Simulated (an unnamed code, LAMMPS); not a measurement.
# Glassy 44SiO2-56MgO (mol %) (83 atoms): cost and accuracy of settings, part 2 of 2

One fixed geometry of glassy 44SiO2-56MgO (mol %) (83 atoms) is solved on a ladder of settings. A setting counts as converged where the r.m.s. difference of forces stays under 1 % of the r.m.s. force.

unnamed code; Kohn-Sham DFT, PBE, PAW (set soft_2), plane waves.

The cell: 15 Si, 19 Mg and 49 O. The quench rate of 30 K/ps is orders of magnitude faster than experiment. The starting topology of bonds comes from the classical model. Only the Γ point is sampled in the main run, in a cell whose shortest periodic width is 10 Å.

So far. Step 8 (Dispersion D3(BJ)+ATM): Forces differ from the reference by 5.0 meV/Å r.m.s., 0.35 % of their size; the pressure by -2.3 GPa. Step 9 (Cutoff 250 eV): Forces differ from the reference by 154 meV/Å r.m.s., 11 % of their size, far over a tolerance of 1 %; the energy by +1119 meV/atom, the pressure by +1.4 GPa and the gap by -0.13 eV. The setting is coarser than the default on purpose.

## (11) The reference in detail (continued)

Electrostatic potential energy in the bc plane at fractional x = 0.701, with atoms of Si and Mg and O within 0.2 Å of it. With pseudopotentials it is smooth inside the atoms' cores, unlike the true potential.

Ten even steps from '0' (-46 eV) to '9' (11 eV), each cell a mean:
```
9851137999999950049999999999
9720016668999973368999999999
9740025214999998777899999999
9875576214999998657899988899
9998899778999998767898865688
9999999999999998635898620378
9999999999999998301698620378
9999999999999998412799865788
9999999999999987667999988888
8899999999866762137899999988
3689999988511330005899999874
0178999888511440016899999840
0278999888866875468999999850
4689999989999998889999999875
8899999999999999999999999998
9999999999999999999999999999
9999999888999999999999999988
9999998777897447999999999999
9999988656896225777888999999
9999988767898545313656999999
9985578888999985001578999999
9961149999999986213689999999
9962159999999997667899999999
9986579999999962268999999999
```
Columns run along b (10.0 Å; values clipped at the 3rd and 97th percentile), rows up along c (10.0 Å). Atoms in or near the plane, at fractional coordinates: Si at (0.14, 0.92), Si at (0.57, 0.54), Mg at (0.00, 0.49), O at (0.56, 0.97), O at (0.62, 0.71), O at (0.42, 0.53), O at (0.14, 0.08), O at (0.29, 0.87).

Mean intrinsic-atomic-orbital charges: Mg +1.60, O -1.13, Si +1.65 e. Mean Bader charges: Mg +1.73, O -1.68, Si +3.28 e.

## (12) Local order

These statistics describe the geometry on which the runs were made.

Density 2.76 g/cm³, 12.07 Å³ an atom.

g(r), total and by pair (bins of 0.2 Å):

```csv
r (Å),total,O-O,O-Mg,O-Si,Mg-Mg,Mg-Si,Si-Si
1.40,0.05,0.00,0.00,0.25,0.00,0.00,0.00
1.60,2.40,0.00,0.00,11.25,0.00,0.00,0.00
1.80,0.33,0.00,0.37,1.09,0.00,0.00,0.00
2.00,1.39,0.00,5.13,0.00,0.00,0.00,0.00
2.20,0.69,0.00,2.54,0.00,0.00,0.00,0.00
2.40,0.28,0.39,0.45,0.00,0.36,0.00,0.00
2.60,1.31,3.32,0.26,0.00,1.00,0.39,0.00
2.80,0.77,1.45,0.33,0.07,1.92,0.69,0.00
3.00,0.80,1.11,0.23,0.06,2.88,1.51,1.99
3.20,1.13,1.52,0.50,0.43,1.08,2.57,3.17
3.40,1.21,1.11,0.85,0.93,1.52,3.77,0.00
3.60,0.91,0.90,0.96,1.01,0.51,1.19,0.00
3.80,1.21,0.81,1.62,1.83,0.46,0.57,0.72
4.00,1.03,0.51,1.26,1.93,0.56,0.61,0.66
4.20,1.01,0.66,1.09,1.69,0.50,0.95,0.62
4.40,1.20,0.72,1.50,1.83,0.46,0.93,1.64
4.60,0.99,0.70,1.38,0.89,0.73,0.65,2.56
4.80,0.92,0.95,1.13,0.63,0.86,0.85,0.93
```

Bonds by pair of elements; cutoffs follow the first minimum of g(r), held within bounds set by covalent radii, and pairs that aren't listed don't count as bonded:

| pair A-B | cutoff (Å) | bonds | mean length (Å) | spread (Å) | shortest (Å) | B about A | A about B |
| --- | --- | --- | --- | --- | --- | --- | --- |
| O-Mg | 2.62 | 88 | 2.10 | 0.151 | 1.85 | 1.80 | 4.63 |
| O-Si | 2.12 | 60 | 1.61 | 0.056 | 1.49 | 1.22 | 4 |

How many atoms have how many bonded neighbours:

| element | mean | 2 | 3 | 4 | 5 | 6 |
| --- | --- | --- | --- | --- | --- | --- |
| Mg | 4.63 | 0 | 0 | 10 | 6 | 3 |
| O | 3.02 | 11 | 26 | 12 | 0 | 0 |
| Si | 4 | 0 | 0 | 15 | 0 | 0 |

Oxygen atoms by the number of network formers (Si, P, Ge, B, Al, As, Ga) bound to them:

```
network formers bound to O  O atoms  per cent
                         0        3       6.1
                         1       32      65.3
                         2       14      28.6
```

Network units: each former by its oxygen neighbours and how many of them bridge to another former:

```
former  O neighbours  bridging O  atoms
    Si             4           1      5
    Si             4           2      8
    Si             4           3      1
    Si             4           4      1
```

First main peaks of g(r), for some of the pairs, lie near 2.6 Å (O-O), 2.0 Å (O-Mg), 1.6 Å (O-Si), 3.3 Å (Mg-Si) and 3.1 Å (Si-Si). Counting bonds as in the table, 53 % of Mg atoms have 4, 53 % of O atoms have 3 and all Si atoms have 4 bonded neighbours. 29 % of the oxygens bridge two formers (Si) and 65 % are non-bridging; 6 % join none. The commonest Si unit has 4 oxygens, 2 of them shared with other formers (8 of 15 atoms).

Local excerpt of 13 atoms (numbers count through the whole input) about Mg31, which has 6 bonded neighbours where the commonest count for Mg is 4; x, y, z are measured from there.

```csv
atom,x,y,z,distance (Å),bonds,intrinsic-atomic-orbital charge (e),Fx,Fy,Fz (eV/Å)
Mg31,0.00,0.00,0.00,0.00,6,1.61,0.06,-1.49,1.05
O56,1.23,0.17,-1.58,2.01,4,-1.19,-0.88,2.27,0.66
O75,-1.50,0.35,-1.41,2.09,4,-1.24,0.12,0.57,1.06
O64,-1.51,-1.02,1.25,2.21,3,-1.19,-0.39,3.32,0.02
O46,1.86,-0.52,1.14,2.25,3,-1.14,-0.96,-0.12,-1.24
O59,-0.29,-2.38,-0.34,2.42,3,-0.96,2.59,-0.07,-2.72
O55,-1.37,1.92,1.09,2.60,4,-1.23,-0.86,-0.83,-1.50
O72,1.08,1.84,1.59,2.66,2,-0.95,0.66,0.56,-1.51
Mg29,-0.36,1.38,-2.49,2.87,5,1.60,1.30,0.99,-2.02
Si2,-1.17,-2.50,0.97,2.93,4,1.67,-1.28,-1.98,0.68
Si4,2.23,0.78,2.00,3.09,4,1.64,-4.78,-3.00,0.27
Mg21,-2.55,1.73,-0.44,3.12,4,1.59,0.17,0.75,-1.51
Mg24,-2.55,0.47,1.76,3.14,4,1.58,-0.43,-0.28,1.40
```

The column of bonds counts only the pairs O-Mg within 2.62 Å, O-Si within 2.12 Å; other neighbours, such as metal atoms beside each other in a compound, aren't counted, and periodic images can show an atom twice.

## (13) Summary of results

| Property | Result |
| --- | --- |
| free energy per atom | -891.4189 eV/atom |
| pressure | 5.684 GPa |
| r.m.s. force component | 1.457 eV/Å |
| gap (highest filled to lowest empty level) | 3.148 eV |
| wall time of the 7 DFT runs | 27 min |

**Reading.** Tightening the reference moves its forces by 0.043 % with a cutoff of 500 eV and 0.38 % with the k-mesh 2×2×2, within the tolerance. Of the other numerical variants, cutoff 250 eV (11 %) lies over 1 %. Among the changes of functional, dispersion, potentials or spin set against this reference, functional r2SCAN (500 eV) moves the forces most, by 133 meV/Å r.m.s. (9.1 %).

The highest filled and lowest empty levels differ by 3.15 eV (at Γ alone); a semilocal functional tends to put such gaps too low. In a disordered cell it changes from sample to sample, and tail or defect levels can set it. Counting bonds as in the table, 53 % of Mg atoms have 4, 53 % of O atoms have 3 and all Si atoms have 4 bonded neighbours. 29 % of the oxygens bridge two formers (Si) and 65 % are non-bridging; 6 % join none.

**Limits.** The force components of 1.5 eV/Å r.m.s. come partly from thermal motion and partly from the difference between the classical potential and DFT. The pressure of 5.7 GPa is that of one thermal frame, in which the classical model's bond lengths enter as well as the volume, without the kinetic term.

Measured cost of this study's runs, whether or not they are used above (Mg19Si15O49, 83 atoms):

| program | run | level | k-mesh | cutoff | hardware | wall time |
| --- | --- | --- | --- | --- | --- | --- |
| unnamed code | SCF and DOS | PBE | 1×1×1 | 420 eV | 4 threads of Arm Neoverse N1, shared host | 11 min |
| unnamed code | SCF and DOS | PBE | 2×2×2 | 420 eV | 4 threads of Arm Neoverse N1, shared host | 6.7 min |
| unnamed code | SCF and DOS | r2SCAN | 1×1×1 | 500 eV | 4 threads of Arm Neoverse N1, overloaded host | 2.8 min |
| unnamed code | SCF and DOS | PBE | 1×1×1 | 500 eV | 4 threads of Arm Neoverse N1, overloaded host | 82 s |
| unnamed code | SCF and DOS | PBE | 1×1×1 | 1380 eV | 4 threads of Arm Neoverse N1, shared host | 4.6 min |
| unnamed code | SCF and DOS | PBE+D3(BJ) | 1×1×1 | 420 eV | 4 threads of Arm Neoverse N1, shared host | 43 s |
| unnamed code | SCF and DOS (altered settings) | PBE | 1×1×1 | 250 eV | 4 threads of Arm Neoverse N1, overloaded host | 30 s |

[Logs are printed without paths, hosts, clocks, repeated set-up lines and the standing remarks that a program may print on its own settings, such as how far it seeks lower states.]

[Hosts, paths, dates, database ids (printed as entryN), source tags and the programs' standing remarks are cut or masked in the printed files.]
